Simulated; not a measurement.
# Gap series from Tc(0001) / 4.0 Å vacuum / Tc(0001)

Aim: how fast does the conductance fall with the vacuum gap, starting from Tc(0001) / 4.0 Å vacuum / Tc(0001)?

Calculated with an electronic-structure code; plane-wave DFT, PBE, PAW files; density and current solved under bias between two reservoirs (Landauer), atoms on ideal sites.

## Step 1: The structure

The cell holds 24 atoms: 24 Tc. Cell: a = 2.740 Å, b = 2.740 Å, c = 66.378 Å, α = 90.0°, β = 90.0°, γ = 120.0°. It derives from Tc. Regions: left lead, 12 atoms (12 Tc); right lead, 12 atoms (12 Tc). Vacuum lies along c.

## Step 2: Gap of 4.0 Å

The density is solved on a 8×8 mesh with one point along the slab's normal, since vacuum closes the cell; the transmission takes a finer 18×18 mesh, because tunnelling weighs small parts of the zone. The current is taken at 300 K, and the energy step of 0.036 eV resolves that Fermi function; the density is filled with the wider smearing of 0.1 eV, which the coarser mesh needs. The outer part of each lead acts as a reservoir.

Contents of input.yaml:

```yaml
crystal:
  lattice:
    - [2.74, 0.0, 0.0]
    - [-1.37, 2.3729096064, 0.0]
    - [0.0, 0.0, 66.378]
  atoms:
    - { symbol: Tc, position: [0.3333333333, 0.6666666667, 0.1054566272] }
    - { symbol: Tc, position: [0.6666666667, 0.3333333333, 0.1385850734] }
    - { symbol: Tc, position: [0.3333333333, 0.6666666667, 0.1717135195] }
    - { symbol: Tc, position: [0.6666666667, 0.3333333333, 0.2048419657] }
    - { symbol: Tc, position: [0.3333333333, 0.6666666667, 0.2379704119] }
    - { symbol: Tc, position: [0.6666666667, 0.3333333333, 0.2710988581] }
    - { symbol: Tc, position: [0.3333333333, 0.6666666667, 0.3042273042] }
    - { symbol: Tc, position: [0.6666666667, 0.3333333333, 0.3373557504] }
    - { symbol: Tc, position: [0.3333333333, 0.6666666667, 0.3704841966] }
    - { symbol: Tc, position: [0.6666666667, 0.3333333333, 0.4036126427] }
    - { symbol: Tc, position: [0.3333333333, 0.6666666667, 0.4367410889] }
    - { symbol: Tc, position: [0.6666666667, 0.3333333333, 0.4698695351] }
    - { symbol: Tc, position: [0.6666666667, 0.3333333333, 0.5301304649] }
    - { symbol: Tc, position: [0.3333333333, 0.6666666667, 0.5632589111] }
    - { symbol: Tc, position: [0.6666666667, 0.3333333333, 0.5963873573] }
    - { symbol: Tc, position: [0.3333333333, 0.6666666667, 0.6295158034] }
    - { symbol: Tc, position: [0.6666666667, 0.3333333333, 0.6626442496] }
    - { symbol: Tc, position: [0.3333333333, 0.6666666667, 0.6957726958] }
    - { symbol: Tc, position: [0.6666666667, 0.3333333333, 0.7289011419] }
    - { symbol: Tc, position: [0.3333333333, 0.6666666667, 0.7620295881] }
    - { symbol: Tc, position: [0.6666666667, 0.3333333333, 0.7951580343] }
    - { symbol: Tc, position: [0.3333333333, 0.6666666667, 0.8282864805] }
    - { symbol: Tc, position: [0.6666666667, 0.3333333333, 0.8614149266] }
    - { symbol: Tc, position: [0.3333333333, 0.6666666667, 0.8945433728] }
kpoints:
  mp_grid: { grid: [8, 8, 1] }
hamiltonian:
  xc: pbe
scf:
  occupations: { method: fermi_dirac, width: 0.1 }
  max_iter: 80
output:
  current_voltage:
    leads: [[5, 7], [17, 19]]
    bias: [0.4, 0.8]
    kmesh: [18, 18]
    de: 0.036
    electrode_ends: [11, 12]
  write_potential: true
  write_density: true
  volumetric_format: npy
  elf: true
```

On the command line:

```bash
$ dft run input.yaml --threads 4 --pin off --max-ram 15360MiB --backend cpu --events-out ev --progress --plain --runs-dir out
```

Numbers of over 12 decimals in the logs are rounded to 6 here.

The log of the run:

```text
Engine: dft, aarch64-unknown-linux-gnu
Pseudopotentials: kind: paw
Pseudopotential: Tc, paw, valence charge 15, recommended cutoff 500 eV (normal), Tc.paw
Functional definition: PBE
  parameter kappa = 0.804
  parameter beta = 0.066725
  exchange = pbe_x(kappa = kappa, mu = beta*pi^2/3)
  correlation = pbe_c(beta = beta)
Crystal: 24 atoms, lattice volume = 431.575 Å³
Basis set: ecut = 500 eV, 10635 PW (Γ)
Bands: 216, of which v1, the nominal top of the filled ones, is band 180 counted from 1 (179 counted from 0)
Symmetry: 12 space group operations
Space group: P-6m2 (ITA 187), of the structure as read, at distance tolerance 7.6e-5 Å
k-points: 10 of 64 (time reversal used)
Non-local potential: Tc, projectors of the file, l = 0: 3, l = 1: 3, l = 2: 2, l = 3: 2
PAW form: soft (Blöchl's): semilocal exchange-correlation on the pseudo side does not see the compensation charge
PAW one-centre angular grid: Tc, 590 points (default); XC on 64 Gauss nodes
Initial density: superposition of atomic densities (neutral atoms: chi_scale 0, normalization atom)
Initial wavefunctions: pseudopotential atomic-orbital guess
Functional: x = pbe(κ = 0.804, μ = 0.219515), c = pbe(β = 0.066725)
SCF iter   1: F=—  HF=-129558.110863 eV  |F-HF|=—  |Δ(HF+E_count)|=         —  Δρ=5.95e-2  dr2=3.46e2  ethr=3.10e-3  ⟨swp⟩=6.6  Hψ=8021  notcnv=0  defer=3
preconditioner: auto → LDOS  [metal: Δε(μ)=0.036 eV  Ē_g=4.611 eV  σ=0.100 eV  W_gap=0.09  n_scr=54 (ndim 8)  ℏωp=23.2 eV  f_vac=0.161  D(μ)=20.07/eV (n_scr^D=210)  β→1.0]
SCF iter   2: F=—  HF=-129551.070590 eV  |F-HF|=—  |Δ(HF+E_count)|=    7.04e0  Δρ=3.09e-2  dr2=6.79e1  ethr=3.10e-3  ⟨swp⟩=3.6  Hψ=4925  notcnv=0  defer=28
SCF iter   3: F=—  HF=-129549.791994 eV  |F-HF|=—  |Δ(HF+E_count)|=    1.28e0  Δρ=7.83e-3  dr2=2.57e0  ethr=3.10e-3  ⟨swp⟩=3.1  Hψ=3339  notcnv=0  defer=28
SCF iter   4: F=—  HF=-129549.719590 eV  |F-HF|=—  |Δ(HF+E_count)|=   7.24e-2  Δρ=2.70e-3  dr2=3.35e-1  ethr=7.13e-4  ⟨swp⟩=2.6  Hψ=3452  notcnv=0  defer=19
SCF iter   5: F=—  HF=-129549.706255 eV  |F-HF|=—  |Δ(HF+E_count)|=   1.33e-2  Δρ=8.40e-4  dr2=5.28e-2  ethr=9.30e-5  ⟨swp⟩=2.0  Hψ=2828  notcnv=0  defer=19
SCF iter   6: F=—  HF=-129549.705277 eV  |F-HF|=—  |Δ(HF+E_count)|=   9.78e-4  Δρ=2.40e-4  dr2=1.35e-3  ethr=1.47e-5  ⟨swp⟩=1.9  Hψ=2600  notcnv=0  defer=19
SCF iter   7: F=—  HF=-129549.705020 eV  |F-HF|=—  |Δ(HF+E_count)|=   2.57e-4  Δρ=6.12e-5  dr2=7.41e-5  ethr=3.75e-7  ⟨swp⟩=2.0  Hψ=3143  notcnv=0  defer=19
SCF iter   8: F=—  HF=-129549.707368 eV  |F-HF|=—  |Δ(HF+E_count)|=   2.35e-3  Δρ=2.21e-5  dr2=8.11e-6  ethr=2.06e-8  ⟨swp⟩=2.2  Hψ=3566  notcnv=0  defer=19
SCF iter   9: F=—  HF=-129549.707368 eV  |F-HF|=—  |Δ(HF+E_count)|=   1.58e-7  Δρ=6.54e-6  dr2=4.38e-7  ethr=2.25e-9  ⟨swp⟩=2.1  Hψ=2923  notcnv=0  defer=19
SCF iter  10: F=-129549.707368 eV  HF=-129549.707368 eV  |F-HF|=2.09e-8  |Δ(HF+E_count)|=   2.52e-8  Δρ=1.64e-6  dr2=2.87e-8  ethr=2.78e-11  ⟨swp⟩=8.0  Hψ=6898  notcnv=0
SCF 1 converged in 10 iterations: F = -129549.707368 eV  dr2 = 2.87e-8
  greatest PAW one-centre occupation: 0.990 electrons in one spin orbital (limit 2), on the Tc atom at site 15 (counted from 0), in its partial waves of l = 0
bias +0 V, iteration  1: dr2 2.41e-1 eV, mean Fermi level 16.9231 eV
bias +0 V, iteration  2: dr2 2.27e-3 eV, mean Fermi level 16.9249 eV
bias +0 V, iteration  3: dr2 9.79e-5 eV, mean Fermi level 16.9251 eV
bias +0 V, iteration  4: dr2 4.22e-6 eV, mean Fermi level 16.9251 eV
bias +0 V, iteration  5: dr2 1.44e-7 eV, mean Fermi level 16.9252 eV
bias +0 V, iteration  6: dr2 1.64e-8 eV, mean Fermi level 16.9252 eV
bias +0.4 V, iteration  1: dr2 4.50e2 eV, mean Fermi level 16.9282 eV
bias +0.4 V, iteration  2: dr2 1.48e1 eV, mean Fermi level 16.9239 eV
bias +0.4 V, iteration  3: dr2 4.15e-1 eV, mean Fermi level 16.9268 eV
bias +0.4 V, iteration  4: dr2 1.25e-3 eV, mean Fermi level 16.9271 eV
bias +0.4 V, iteration  5: dr2 1.24e-4 eV, mean Fermi level 16.9271 eV
bias +0.4 V, iteration  6: dr2 3.37e-5 eV, mean Fermi level 16.9270 eV
bias +0.4 V, iteration  7: dr2 3.94e-6 eV, mean Fermi level 16.9270 eV
bias +0.4 V, iteration  8: dr2 2.38e-7 eV, mean Fermi level 16.9271 eV
bias +0.4 V, iteration  9: dr2 9.37e-9 eV, mean Fermi level 16.9271 eV
bias +0.8 V, iteration  1: dr2 1.22e-2 eV, mean Fermi level 16.9284 eV
bias +0.8 V, iteration  2: dr2 2.50e-3 eV, mean Fermi level 16.9292 eV
bias +0.8 V, iteration  3: dr2 2.24e-4 eV, mean Fermi level 16.9293 eV
bias +0.8 V, iteration  4: dr2 3.75e-5 eV, mean Fermi level 16.9293 eV
bias +0.8 V, iteration  5: dr2 1.00e-6 eV, mean Fermi level 16.9293 eV
bias +0.8 V, iteration  6: dr2 3.01e-8 eV, mean Fermi level 16.9293 eV
transmission: 160 of 1591 steps passed
transmission: 319 of 1591 steps passed
[...]
transmission: 1591 of 1591 steps passed
WARN: The output density's exchange-correlation potential varies sharply where the density is thin. Do not read a vacuum level from v_tot or v_xc, or from such a field of the output density. On a cell that repeats whose density bears no net charge and no dipole along the vacuum's axis use v_es (v_loc + v_h of the components); under efield.dipole_correction with no amplitude use v_es + v_field, which holds any externa [...]
SCF converged after 10 iterations
Free energy (F): -129549.707368 eV
Harris-Foulkes:  -129549.707368 eV  (|F-HF|=2.09e-8)
Internal energy: -129548.905473 eV  (E = F + TS)
E sigma→0 (E₀):  -129549.306420 eV
Entropy (-TS):   -0.801895 eV (-33.412 meV/atom)
Fermi energy:    16.917798 eV
--- Per-component energies (eV) ---
  E_band       = -3126.660649
  E_kinetic    = 14963.023161
  E_local      = -581141.328893  (includes V_loc(G=0)·N_el)
  E_nonlocal   = 6865.774246
  E_hartree    = 283073.427707
  E_xc         = -5743.847682
  E_vxc        = -7073.468553  (∫ρ·V_xc dr)
  E_paw        = -78678.325572  (= ΣΔE_a)
  E_vpaw       = -2887.509751  (= ΣTr[D̂ρ^β])
  E_aug_tail   = -0.000711  (compensation charges beyond the density's cutoff)
  E_ewald      = 231112.372270
  E_smearing   = -0.801895  (= −TS)
  E_closure    = 0.000000  (closes the sum)
  Σ components = -129549.707368   (vs F -129549.707368, Δ=0.00e0)
--- Band table (eV; the first three rows and the last of 10) ---
  k-point 0: bands = [... 176 lower, 15.9168, 15.9168, 15.9175, 15.9175, 16.0235, 16.0235, 16.0237, 16.0237, ... 32 higher]
  k-point 1: bands = [... 176 lower, 16.0379, 16.0629, 16.0642, 16.1034, 16.1078, 16.2002, 16.2014, 16.2467, ... 32 higher]
  k-point 2: bands = [... 176 lower, 16.3812, 16.3828, 16.4765, 16.4787, 16.7148, 16.7175, 16.9447, 16.9528, ... 32 higher]
  k-point 9: bands = [... 176 lower, 16.7745, 16.7811, 16.8733, 16.8814, 17.0466, 17.0580, 17.3672, 17.3846, ... 32 higher]
--- Current–voltage curve ---
  leads      : [5, 7] from 7.00 to 31.19 and [17, 19] from 35.19 to 59.38 Å, reservoirs outside 22.39 and 43.98
  electrodes : end at 31.19 and 35.19 Å
  density    : 354 bands, filled at a thermal energy of 1.000e-1 eV; current at 300 K
  bias (V)   current (A)   every other point   every other energy   edges, levels   drop (V)   electrons moved   misfit (meV)   iterations
        +0      0.0000e0            0.0000e0             0.0000e0        0.0000e0     +0.000            0.00e0           42.1   6
      +0.4     5.4064e-6           4.8594e-6            5.3860e-6       4.2911e-8     +0.344           2.83e-3           63.0   9
      +0.8     1.1159e-5           9.3853e-6            1.1172e-5       8.2282e-8     +0.682           7.16e-3           81.7   6
  At 0 V the conductance is 1.8340e-5 S, 2.8207e14 S/m².
```

The job ended after 14 min (4 threads of Arm Neoverse V1, shared host; peak memory 5 GiB).

Numbers from this step:

```
free energy                               : -129549.7074 eV
energy at zero smearing                   : -129549.3064 eV
Fermi energy                              : 16.92 eV
conductance at 0 V                        : 2.82e14 S/m²
conductance at 0 V per cell               : 0.2367 G₀
current at 0.4 V                          : 5.41e-6 A
voltage drop at 0.4 V                     : 0.3437 V
current at 0.8 V                          : 1.12e-5 A
voltage drop at 0.8 V                     : 0.6822 V
cell area                                 : 6.502 Å²
I/V at the lowest positive bias, per cell : 0.1744 G₀
```

Cell area 6.502 Å². Table of current through one cell, I by bias:

```csv
bias (V),"current through one cell, I (μA)"
0.000,0
0.400,5.41
0.800,11.2
```

Curves for up to five of the biases; the window between the two Fermi levels is ±V/2. Transmission per spin, zone mean against energy, zero at the mean Fermi level; read off at these points:

```csv
energy (eV),0 V,0.4 V,0.8 V
-0.684,-,-,0.145
-0.612,-,-,0.140
-0.540,-,-,0.126
-0.504,-,-,0.140
-0.432,-,0.186,0.168
-0.360,-,0.160,0.170
-0.288,0.202,0.181,0.193
-0.216,0.181,0.195,0.229
-0.180,0.199,0.171,0.221
-0.108,0.251,0.183,0.148
-0.036,0.224,0.147,0.156
0.000,0.230,0.171,0.137
0.036,0.239,0.171,0.163
0.072,0.291,0.172,0.161
0.108,0.238,0.188,0.149
0.180,0.244,0.163,0.156
0.216,0.291,0.193,0.201
0.252,0.323,0.258,0.173
0.288,0.293,0.223,0.179
0.360,-,0.232,0.235
0.432,-,0.263,0.223
0.504,-,-,0.242
0.540,-,-,0.238
0.612,-,-,0.243
0.684,-,-,0.209
```

The open channels of the leads at 0 V, zone mean by energy, zero at the Fermi level:

```csv
energy (eV),channels left,channels right
-0.288,1.53,1.53
-0.252,1.60,1.60
-0.216,1.43,1.43
-0.180,1.43,1.43
-0.144,1.52,1.52
-0.108,1.46,1.46
-0.072,1.47,1.47
-0.036,1.51,1.51
0.000,1.51,1.51
0.036,1.51,1.51
0.072,1.56,1.56
0.108,1.49,1.49
0.144,1.40,1.40
0.180,1.51,1.51
0.216,1.41,1.41
0.252,1.45,1.45
0.288,1.38,1.38
```

Table of Hartree potential energy less that at 0 V, planar mean by z:

```csv
z (Å),0.4 V (eV),0.8 V (eV)
0.0,0.00233,0.00217
2.5,0.0997,0.198
5.0,0.189,0.378
7.5,0.201,0.403
10.0,0.202,0.404
12.5,0.200,0.401
15.0,0.194,0.389
17.5,0.189,0.377
20.0,0.184,0.368
22.5,0.176,0.349
25.0,0.168,0.331
27.5,0.150,0.305
30.0,0.141,0.277
32.5,0.0442,0.108
35.0,-0.127,-0.250
37.5,-0.162,-0.334
40.0,-0.166,-0.331
42.5,-0.168,-0.333
45.0,-0.175,-0.350
47.5,-0.178,-0.356
50.0,-0.189,-0.378
52.5,-0.194,-0.387
55.0,-0.197,-0.394
57.5,-0.198,-0.396
60.0,-0.199,-0.397
62.5,-0.148,-0.298
65.0,-0.0514,-0.105
```

Valence density in the ca plane at fractional y = 0.333, with atoms of Tc within 0.2 Å of it. It is the smooth field of the valence electrons, not physical close to the nuclei.

Values in e/Å³, 5 rows by 16 columns, each cell a mean:
```
3.9 0.5 0.4 0.5 3.9 1.4 0.4 0.4 2.2 3.1 0.4 0.4 0.1 0.0 0.0 0.0
6.4 0.6 0.3 0.7 6.4 2.6 0.3 0.3 4.0 5.2 0.4 0.3 0.1 0.0 0.0 0.0
3.7 0.5 0.5 0.5 3.7 1.3 0.4 0.4 2.1 3.0 0.4 0.5 0.1 0.0 0.0 0.0
0.6 0.4 1.2 0.4 0.6 0.4 1.0 0.7 0.4 0.5 0.5 1.2 0.1 0.0 0.0 0.0
0.5 0.4 1.2 0.4 0.5 0.4 0.9 0.7 0.4 0.5 0.5 1.1 0.1 0.0 0.0 0.0
```
Columns run along c (16.0 Å, from fractional 0.73 to 0.97 of the cell), rows up along a (2.7 Å). Atoms in or near the plane, at fractional coordinates: Tc at (0.73, 0.67), Tc at (0.80, 0.67), Tc at (0.86, 0.67).

Electrostatic potential energy in the ca plane at fractional y = 0.333, with atoms of Tc within 0.2 Å of it. With pseudopotentials it is smooth inside the atoms' cores, unlike the true potential.

Values in eV, 5 rows by 16 columns, each cell a mean:
```
-50  12  13  12 -50  -5  14  14 -21 -37  14  13  19  21  22  22
-96   9  17   9 -96 -27  17  16 -53 -76  15  17  20  22  22  22
-47  12  12  12 -47  -4  13  14 -19 -34  14  12  19  21  22  22
 10  14  -3  14  10  14   1   6  13  11  11  -2  17  21  22  22
 10  14  -2  14  10  15   2   7  13  12  11  -1  17  21  22  22
```
Columns run along c (16.0 Å, from fractional 0.73 to 0.97 of the cell; values clipped at the 3rd and 97th percentile), rows up along a (2.7 Å). Atoms in or near the plane, at fractional coordinates: Tc at (0.73, 0.67), Tc at (0.80, 0.67), Tc at (0.86, 0.67).

ELF in the ca plane at fractional y = 0.333, with atoms of Tc within 0.2 Å of it. It is the smooth field of the valence electrons, not physical close to the nuclei.

Values, 5 rows by 16 columns, each cell a mean:
```
0.63 0.30 0.26 0.30 0.63 0.40 0.29 0.30 0.47 0.56 0.28 0.28 0.31 0.14 0.02 0.00
0.55 0.35 0.34 0.35 0.55 0.49 0.35 0.35 0.54 0.55 0.30 0.38 0.42 0.17 0.02 0.00
0.61 0.30 0.27 0.30 0.61 0.40 0.29 0.30 0.46 0.54 0.29 0.29 0.30 0.13 0.02 0.00
0.29 0.27 0.41 0.27 0.29 0.29 0.35 0.31 0.30 0.29 0.29 0.41 0.18 0.09 0.02 0.00
0.29 0.27 0.39 0.27 0.29 0.28 0.34 0.30 0.29 0.28 0.28 0.40 0.18 0.09 0.02 0.00
```
Columns run along c (16.0 Å, from fractional 0.73 to 0.97 of the cell), rows up along a (2.7 Å). Atoms in or near the plane, at fractional coordinates: Tc at (0.73, 0.67), Tc at (0.80, 0.67), Tc at (0.86, 0.67).

I/V at 0.4 V is 0.1744 G0 per cell. The conductance at 0 V is 1.4 times that: the 0 V transmission averaged over ±0.2 eV is 0.24; the step from there to 0.17 is the change of the transmission under bias.

By hand: at 0.8 V the transmission averages 0.179 per spin between −V/2 and V/2, so I ≈ G0 T V = 7.748×10⁻⁵ S × 0.179 × 0.8 V = 1.1e-5 A, against 1.1e-5 A from the program's sum.

(Continued in part 2 of 2.)

[Logs are printed without paths, hosts, clocks, repeated set-up lines and the standing remarks that a program may print on its own settings, such as how far it seeks lower states.]

[Hosts, paths, dates, database ids (printed as entryN), source tags and the programs' standing remarks are cut or masked in the printed files.]
